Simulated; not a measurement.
# Magnetic state of free-standing square Fe monolayer, spacing 2.394 A from several starts

Aim: find out whether free-standing square Fe monolayer, spacing 2.394 A carries moments, and which collinear order costs least.

Program: an electronic-structure code. Level of theory: LDA; plane-wave spin-polarised DFT, collinear, PAW, self-consistent single point; PAW set soft_1. Results are calculated unless marked as measured.

## (1) The structure

The cell holds 1 atom: 1 Fe. Its edges and angles: a = 2.394 Å, b = 2.394 Å, c = 14.000 Å, α = 90.0°, β = 90.0°, γ = 90.0°. model lattice. Vacuum lies along c.

## (2) Run 1 (ferro +)

A self-consistent run from these starting moments shows which magnetic state they lead to.

All moments start parallel, the simplest order.

File input.yaml:

```yaml
crystal:
  lattice:
    - [2.394, 0.0, 0.0]
    - [0.0, 2.394, 0.0]
    - [0.0, 0.0, 14.0]
  atoms:
    - { symbol: Fe, position: [0.0, 0.0, 0.5], spin: 2.8 }
magnetization:
  spin_polarized: true
kpoints:
  mp_grid: { grid: [16, 16, 1] }
hamiltonian:
  xc: lda
  pseudopotentials: { kind: paw, paw: { folder: soft_1 }, xc_functional: pbe }
scf:
  occupations: { method: fermi_dirac, width: 0.15 }
  lower_state_search: "off"
checkpoint:
  write: ground.run
  compress: false
  write_wavefunctions: false
  write_every: 100000
```

Command:

```sh
> dft run input.yaml --threads 4 --pin off --max-ram 8192MiB --backend cpu --events-out ev --progress --plain --runs-dir out
```

Numbers of over 12 decimals in the logs are rounded to 6 here.

What it wrote:

```text
Engine: dft, aarch64-unknown-linux-gnu
Pseudopotentials: kind: paw
Pseudopotential: Fe, paw, valence charge 16, recommended cutoff 420 eV (normal), soft_1/Fe.paw
Functional definition: SPW92
  exchange = slater_x
  correlation = pw_c
Crystal: 1 atoms, lattice volume = 80.237 Å³
Basis set: ecut = 420 eV, 1535 PW (Γ)
Bands: 14, of which v1, the nominal top of the filled ones, is band 8 counted from 1 (7 counted from 0)
Symmetry: 16 space group operations
Space group: P4/mmm (ITA 123), of the structure as read, at distance tolerance 4.3e-5 Å
Magnetic group: BNS 123.339 (UNI 999), of the structure as read, at distance tolerance 4.3e-5 Å
k-points: 45 of 256
Non-local potential: Fe, projectors of the file, l = 0: 3, l = 1: 2, l = 2: 3, l = 3: 1
PAW form: soft (Blöchl's): semilocal exchange-correlation on the pseudo side does not see the compensation charge
PAW frozen core: Fe, regenerated for the run's functional, and the local potential with it (the file was generated under x = pbe(κ = 0.804, μ = 0.219515), c = pbe(β = 0.066725))
PAW one-centre angular grid: Fe, 590 points (default); XC on 64 Gauss nodes
Initial density: superposition of atomic densities (neutral atoms: chi_scale 0, normalization atom)
Starting moments: Σ|m| = 2.8 μB on 1 of 1 site
Initial wavefunctions: pseudopotential atomic-orbital guess
Functional: x = slater, c = lda
SCF iter   1: F=—  HF=-4418.029008 eV  |F-HF|=—  |Δ(HF+E_count)|=         —  Δρ=2.41e-2 (↑2.41e-2 ↓2.35e-2)  dr2=2.01e0  dr2_m=1.26e-1  M=2.876 μB ∫|m|=2.881 μB  β_m=1.00  ethr=3.10e-3  ⟨swp⟩=6.1  Hψ=7278  notcnv=0
preconditioner: auto → LDOS  [metal: Δε(μ)=0.057 eV  Ē_g=8.911 eV  σ=0.150 eV  W_gap=0.09  n_scr=8 (ndim 8)  ℏωp=11.7 eV  f_vac=0.679  D(μ)=1.61/eV (n_scr^D=8)]
spin=Collinear: LDOS preconditioning applied to the charge; magnetization (m = ρ↑ − ρ↓) channel mixes plain (no charge-response kernel on spin).
SCF iter   2: F=—  HF=-4417.770531 eV  |F-HF|=—  |Δ(HF+E_count)|=   2.58e-1  Δρ=1.17e-2 (↑1.17e-2 ↓8.03e-3)  dr2=7.35e-1  dr2_m=6.83e-3  M=2.879 μB ∫|m|=2.897 μB  β_m=1.00  ethr=3.10e-3  ⟨swp⟩=2.6  Hψ=2739  notcnv=0  defer=17
SCF iter   3: F=—  HF=-4417.579355 eV  |F-HF|=—  |Δ(HF+E_count)|=   1.91e-1  Δρ=4.58e-3 (↑3.37e-3 ↓4.58e-3)  dr2=7.13e-2  dr2_m=1.97e-3  M=2.837 μB ∫|m|=2.864 μB  β_m=1.00  ethr=3.10e-3  ⟨swp⟩=2.8  Hψ=2163  notcnv=0  defer=17
SCF iter   4: F=—  HF=-4417.582394 eV  |F-HF|=—  |Δ(HF+E_count)|=   3.04e-3  Δρ=2.75e-3 (↑2.75e-3 ↓2.48e-3)  dr2=1.52e-2  dr2_m=4.06e-4  M=2.833 μB ∫|m|=2.867 μB  β_m=1.00  ethr=4.46e-4  ⟨swp⟩=1.7  Hψ=2021  notcnv=0  defer=17
SCF iter   5: F=—  HF=-4417.587721 eV  |F-HF|=—  |Δ(HF+E_count)|=   5.33e-3  Δρ=1.48e-3 (↑1.48e-3 ↓1.30e-3)  dr2=5.71e-4  dr2_m=9.61e-4  M=2.853 μB ∫|m|=2.890 μB  β_m=1.00  ethr=9.51e-5  ⟨swp⟩=2.3  Hψ=1754  notcnv=0  defer=17
SCF iter   6: F=—  HF=-4417.590302 eV  |F-HF|=—  |Δ(HF+E_count)|=   2.58e-3  Δρ=5.70e-4 (↑5.70e-4 ↓5.33e-4)  dr2=2.35e-4  dr2_m=4.73e-5  M=2.857 μB ∫|m|=2.895 μB  β_m=1.00  ethr=3.57e-6  ⟨swp⟩=2.2  Hψ=1752  notcnv=0  defer=17
SCF iter   7: F=—  HF=-4417.593163 eV  |F-HF|=—  |Δ(HF+E_count)|=   2.86e-3  Δρ=1.36e-4 (↑1.36e-4 ↓1.24e-4)  dr2=5.95e-5  dr2_m=2.67e-6  M=2.856 μB ∫|m|=2.894 μB  β_m=0.30  ethr=1.47e-6  ⟨swp⟩=2.2  Hψ=2204  notcnv=0  defer=17
Mixer restart at iter 7: flushing history
spin-set hold released at iteration 7 (site moments contracting): the magnetisation degrees of freedom join the quasi-Newton model from the next iteration; the mixer history was flushed
SCF iter   8: F=—  HF=-4417.594826 eV  |F-HF|=—  |Δ(HF+E_count)|=   1.66e-3  Δρ=1.55e-4 (↑1.55e-4 ↓1.12e-4)  dr2=2.69e-5  dr2_m=1.08e-5  M=2.857 μB ∫|m|=2.896 μB  β_m=0.65  ethr=3.72e-7  ⟨swp⟩=1.8  Hψ=1519  notcnv=0  defer=16
SCF iter   9: F=—  HF=-4417.596510 eV  |F-HF|=—  |Δ(HF+E_count)|=   1.68e-3  Δρ=2.48e-4 (↑2.48e-4 ↓7.45e-5)  dr2=1.95e-5  dr2_m=1.77e-5  M=2.860 μB ∫|m|=2.901 μB  β_m=0.75  ethr=1.68e-7  ⟨swp⟩=2.0  Hψ=2042  notcnv=0  defer=16
SCF iter  10: F=—  HF=-4417.596516 eV  |F-HF|=—  |Δ(HF+E_count)|=   6.47e-6  Δρ=1.74e-4 (↑7.08e-5 ↓1.74e-4)  dr2=3.25e-5  dr2_m=2.35e-6  M=2.861 μB ∫|m|=2.902 μB  β_m=0.68  ethr=1.22e-7  ⟨swp⟩=2.0  Hψ=2045  notcnv=0  defer=15
SCF iter  11: F=—  HF=-4417.596511 eV  |F-HF|=—  |Δ(HF+E_count)|=   5.40e-6  Δρ=3.41e-5 (↑3.41e-5 ↓2.86e-5)  dr2=5.78e-8  dr2_m=6.94e-7  M=2.861 μB ∫|m|=2.902 μB  β_m=0.76  ethr=6.25e-10  ⟨swp⟩=2.1  Hψ=3988  notcnv=0
iter 12 did not close the SCF: its close was put off for the exchange–correlation potential of the local minority spin (scf_convergence_deferred on its scf_iter line)
SCF iter  12: F=-4417.596511 eV  HF=-4417.596511 eV  |F-HF|=1.49e-8  |Δ(HF+E_count)|=   2.49e-7  Δρ=5.65e-6 (↑2.62e-6 ↓5.65e-6)  dr2=1.12e-8  dr2_m=1.12e-8  M=2.861 μB ∫|m|=2.902 μB  β_m=0.88  ethr=3.61e-10  ⟨swp⟩=2.8  Hψ=2505  notcnv=0
iter 13 met the thresholds in force, and the SCF goes on: an eigenvalue changes by 6.93 meV, over its tolerance of 1.00 meV (output.eigenvalues, Limitations)
SCF iter  13: F=-4417.596511 eV  HF=-4417.596511 eV  |F-HF|=1.46e-9  |Δ(HF+E_count)|=   7.98e-9  Δρ=1.98e-6 (↑9.88e-7 ↓1.98e-6)  dr2=2.80e-9  dr2_m=9.11e-10  M=2.861 μB ∫|m|=2.902 μB  β_m=0.88  ethr=7.02e-11  ⟨swp⟩=1.0  Hψ=3577  notcnv=0
iter 14 met the thresholds in force, and the SCF goes on: an eigenvalue changes by 2.51 meV, over its tolerance of 1.00 meV (output.eigenvalues, Limitations)
SCF iter  14: F=-4417.596511 eV  HF=-4417.596511 eV  |F-HF|=1.86e-10  |Δ(HF+E_count)|=  5.39e-10  Δρ=3.44e-7 (↑3.44e-7 ↓2.50e-7)  dr2=2.71e-10  dr2_m=5.07e-12  M=2.861 μB ∫|m|=2.902 μB  β_m=1.00  ethr=1.75e-11  ⟨swp⟩=1.0  Hψ=3093  notcnv=0
Mixer restart at iter 14: flushing history
SCF iter  15: F=-4417.596511 eV  HF=-4417.596511 eV  |F-HF|=4.94e-9  |Δ(HF+E_count)|=  9.05e-10  Δρ=1.41e-6 (↑1.41e-6 ↓1.22e-6)  dr2=4.87e-9  dr2_m=1.03e-11  M=2.861 μB ∫|m|=2.902 μB  ethr=1.69e-12  ⟨swp⟩=1.0  Hψ=3745  notcnv=0
SCF 1 converged in 15 iterations: F = -4417.596511 eV  dr2 = 4.87e-9
  greatest PAW one-centre occupation: 1.002 electrons in one spin orbital (limit 2), on the Fe atom at site 0 (counted from 0), in its partial waves of l = 1
SCF converged after 15 iterations
an eigenvalue changed by more than its tolerance at an iteration that met the thresholds in force, so the SCF went on 2 times, its first undamped step at iteration 14: the last check found none over its tolerance
Magnetization: 2.8613 μB (9.4307 up, 6.5693 down)
Absolute magnetization: 2.9020 μB (∫|ρ↑−ρ↓|, with the PAW one-centre terms)
Spin contamination: 0.0413 ħ² per cell (⟨S²⟩ above its minimum at these occupations)
Per-site moments (μB) at R_I (Å): [(2.717847, 0.987525)]
Free energy (F): -4417.596511 eV
Harris-Foulkes:  -4417.596511 eV  (|F-HF|=4.94e-9)
Internal energy: -4417.466212 eV  (E = F + TS)
E sigma→0 (E₀):  -4417.531362 eV
Entropy (-TS):   -0.130299 eV (-130.299 meV/atom)
Fermi energy:    -1.485834 eV
--- Per-component energies (eV) ---
  E_band       = -524.695083
  E_kinetic    = 327.559889
  E_local      = -9968.456005  (includes V_loc(G=0)·N_el)
  E_nonlocal   = 299.749991
  E_hartree    = 4642.772570
  E_xc         = -106.185540
  E_vxc        = -137.014462  (∫ρ·V_xc dr)
  E_paw        = -1325.345401  (= ΣΔE_a)
  E_vpaw       = -332.072024  (= ΣTr[D̂ρ^β])
  E_aug_tail   = -0.000879  (compensation charges beyond the density's cutoff)
  E_ewald      = 1712.037627
  E_core_change = 0.401536  (= ΣΔE_core)
  E_smearing   = -0.130299  (= −TS)
  E_closure    = -0.000000  (closes the sum)
  Σ components = -4417.596511   (vs F -4417.596511, Δ=0.00e0)
```

Run time: 2.8 s. Hardware: 4 threads of Arm Neoverse V2, shared host; peak memory 0.34 GiB.

Site moment by atom:

```
atom  site moment (μB)
 Fe1              2.72
```

The run ends ferromagnetic, with moments up to 2.72 μB.

## (3) Order 2, typed as antiferro q=(1/2,1/2,0) +−

Wavevectors q are in fractions of the reciprocal vectors of the first cell as typed.

Opposed moments come next; the k mesh has the same density, so that energies compare.

The cell is doubled to 2 atoms to hold this order.

input.yaml, the sections that differ from step 2:

```yaml
crystal:
  lattice:
    - [4.788, 0.0, 0.0]
    - [2.394, 2.394, 0.0]
    - [0.0, 0.0, 14.0]
  atoms:
    - { symbol: Fe, position: [0.0, 0.0, 0.5], spin: 2.8 }
    - { symbol: Fe, position: [0.5, 0.0, 0.5], spin: -2.8 }
kpoints:
  mp_grid: { grid: [8, 16, 1] }
# magnetization, hamiltonian, scf, checkpoint: as in step 2
```

What it wrote:

```text
band count auto-derived: 24 (N_el = 32.0; filled up to band 16; 23 by the electrons, moments and atoms)
[...]
Crystal: 2 atoms, lattice volume = 160.475 Å³
Basis set: ecut = 420 eV, 3155 PW (Γ)
Bands: 24, of which v1, the nominal top of the filled ones, is band 16 counted from 1 (15 counted from 0)
[... 1 set-up line as in the run before ...]
[...]
k-points: 25 of 128
[...]
Starting moments: Σ|m| = 5.6 μB on 2 of 2 sites
Starting magnetic order: antiferromagnet; a translation exchanges its spin sublattices: spin-degenerate at every k-point
[...]
SCF iter   1: F=—  HF=-8835.311010 eV  |F-HF|=—  |Δ(HF+E_count)|=         —  Δρ=2.58e-2 (↑2.58e-2 ↓2.58e-2)  dr2=3.24e0  dr2_m=5.36e-1  M=0.000 μB ∫|m|=5.028 μB  β_m=0.30  ethr=3.10e-3  ⟨swp⟩=6.9  Hψ=3041  notcnv=0
[...]
SCF iter  15: F=—  HF=-8834.685450 eV  |F-HF|=—  |Δ(HF+E_count)|=   5.03e-5  Δρ=4.50e-4 (↑4.50e-4 ↓4.50e-4)  dr2=1.01e-5  dr2_m=2.92e-4  M=0.000 μB ∫|m|=4.950 μB  β_m=0.30  ethr=2.59e-9  ⟨swp⟩=2.4  Hψ=1162  notcnv=0
[...]
spin-set hold released at iteration 15 (site moments' squared step at or under half its running peak, from the soft ceiling on): the magnetisation degrees of freedom join the quasi-Newton model from the next iteration; the mixer history was flushed
SCF iter  16: F=—  HF=-8834.685491 eV  |F-HF|=—  |Δ(HF+E_count)|=   4.05e-5  Δρ=3.95e-4 (↑3.95e-4 ↓3.95e-4)  dr2=8.33e-6  dr2_m=2.26e-4  M=0.000 μB ∫|m|=4.947 μB  β_m=0.38  ethr=2.59e-9  ⟨swp⟩=2.0  Hψ=1022  notcnv=0
[...]
SCF iter  23: F=-8834.685594 eV  HF=-8834.685594 eV  |F-HF|=3.70e-9  |Δ(HF+E_count)|=   5.08e-9  Δρ=8.14e-7 (↑8.14e-7 ↓8.14e-7)  dr2=3.71e-9  dr2_m=4.92e-12  M=0.000 μB ∫|m|=4.926 μB  ethr=1.00e-12  ⟨swp⟩=1.2  Hψ=1775  notcnv=0
SCF 1 converged in 23 iterations: F = -8834.685594 eV  dr2 = 3.71e-9
[...]
SCF converged after 23 iterations
[...]
Magnetization: 0.0000 μB (16.0000 up, 16.0000 down)
Absolute magnetization: 4.9259 μB (∫|ρ↑−ρ↓|, with the PAW one-centre terms)
[...]
Per-site moments (μB) at R_I (Å): [(2.235048, 0.987525), (-2.235048, 0.987525)]
Free energy (F): -8834.685594 eV
[...]
Internal energy: -8834.176767 eV  (E = F + TS)
E sigma→0 (E₀):  -8834.431180 eV
Entropy (-TS):   -0.508828 eV (-254.414 meV/atom)
Fermi energy:    -1.529293 eV
[...]
```

The job ended after 3.6 s (4 threads; peak memory 0.48 GiB; 12 s of CPU time).

Site moment by atom:

```
atom  site moment (μB)
 Fe1              2.24
 Fe2             -2.24
```

The run ends antiferromagnetic, with moments up to 2.24 μB, 254 meV an atom above the first run in free energy.

## (4) Run 3 (antiferro q=(0,1/2,0) +−)

A self-consistent run from these starting moments shows which magnetic state they lead to.

The cell is doubled to 2 atoms to hold this order.

This run holds the same structure in another cell (a 4.788 → 2.394 Å, b 3.386 → 4.788 Å, γ 45.0 → 90.0°).

input.yaml, the sections that differ from step 3:

```yaml
crystal:
  lattice:
    - [2.394, 0.0, 0.0]
    - [0.0, 4.788, 0.0]
    - [0.0, 0.0, 14.0]
  atoms:
    - { symbol: Fe, position: [0.0, 0.0, 0.5], spin: 2.8 }
    - { symbol: Fe, position: [0.0, 0.5, 0.5], spin: -2.8 }
kpoints:
  mp_grid: { grid: [16, 8, 1] }
# magnetization, hamiltonian, scf, checkpoint: as in step 3
```

What it wrote:

```text
[...]
Crystal: 2 atoms, lattice volume = 160.475 Å³
Basis set: ecut = 420 eV, 3091 PW (Γ)
Bands: 24, of which v1, the nominal top of the filled ones, is band 16 counted from 1 (15 counted from 0)
Symmetry: 8 space group operations
[...]
k-points: 45 of 128
[...]
Starting moments: Σ|m| = 5.6 μB on 2 of 2 sites
[...]
Magnetization: 0.0000 μB (16.0000 up, 16.0000 down)
Absolute magnetization: 5.3581 μB (∫|ρ↑−ρ↓|, with the PAW one-centre terms)
[...]
Per-site moments (μB) at R_I (Å): [(2.448404, 0.987525), (-2.448404, 0.987525)]
Free energy (F): -8834.947363 eV
[...]
Internal energy: -8834.573749 eV  (E = F + TS)
E sigma→0 (E₀):  -8834.760556 eV
Entropy (-TS):   -0.373614 eV (-186.807 meV/atom)
Fermi energy:    -1.434189 eV
[...]
[key lines of the parts left out:]
SCF converged after 15 iterations
```

The job ended after 4.9 s (4 threads; peak memory 0.53 GiB; 17 s of CPU time).

Site moment by atom:

```
atom  site moment (μB)
 Fe1              2.45
 Fe2             -2.45
```

The run ends antiferromagnetic, with moments up to 2.45 μB, 123 meV an atom above the first run in free energy.

## (5) Energies of the orders

Lowest of the starts tried; no proof of the ground state. Ranking, by row:

```
               typed order        final state  order kept  energy over the lowest (meV an atom)  energy (meV a magnetic atom)  largest moment (μB)  net moment (μB a cell)  atoms
                   ferro +      ferromagnetic         yes                                     0                             0                2.718                   2.861      1
  antiferro q=(0,1/2,0) +-  antiferromagnetic         yes                                 122.8                         122.8                2.448                       0      2
antiferro q=(1/2,1/2,0) +-  antiferromagnetic         yes                                 253.7                         253.7                2.235                       0      2
```

## (6) Check by the couplings

Couplings from a run on the lowest state (constrained moments), the nearest shells, then any above a tenth of the largest J:

```
 pair  distance (Å)  mean J (meV)  range within the shell (meV)
Fe–Fe          2.39          30.4                             0
Fe–Fe          3.39         -5.01                             0
Fe–Fe          4.79         -8.38                             0
```

With E = −Σ J e·e over ordered pairs, summed pair by pair out to 5.35 Å, the orders cost (meV a magnetic atom):

```
               typed order  self-consistent  from the couplings
                   ferro +              0.0                 0.0
  antiferro q=(0,1/2,0) +-            122.8                81.3
antiferro q=(1/2,1/2,0) +-            253.7               242.9
```

## (7) Results

| Property | Result |
| --- | --- |
| lowest state found | ferromagnetic (typed ferro +) |
| largest site moment in that state | 2.72 μB |
| net moment a cell in that state | 2.86 μB |
| next state | antiferromagnetic, 123 meV a magnetic atom higher |

Of the runs that finished, the ferromagnetic state from the start «ferro +» lies lowest, with moments up to 2.72 μB, 123 meV a magnetic atom below the next, an antiferromagnetic state. The couplings rank the orders as the self-consistent runs do; the largest miss is 41.5 meV, on an order at 123 meV. These are free energies at a smearing of 0.15 eV; extrapolated to zero width the step to the next state is 151 meV a magnetic atom.

What this leaves open: Only free energies at a smearing of 0.15 eV are compared; with states at the Fermi level the differences shift at zero width. Only 3 distinct end states were reached, which is no proof of the ground state: further patterns and wavevectors are not in the ranking. The program's own search for lower states was off in the run that this rests on.

[Logs and program files are shortened in this print: banners, set-up blocks, solver, clock and traceback lines can be left out without a mark of their own.]

[Logs are printed without paths, hosts, clocks, repeated set-up lines and the standing remarks that a program may print on its own settings, such as how far it seeks lower states.]

[Hosts, paths, dates, database ids (printed as entryN), source tags and the programs' standing remarks are cut or masked in the printed files.]

[Where a cell is said to come from a database of computed structures, the database is the Materials Project.]
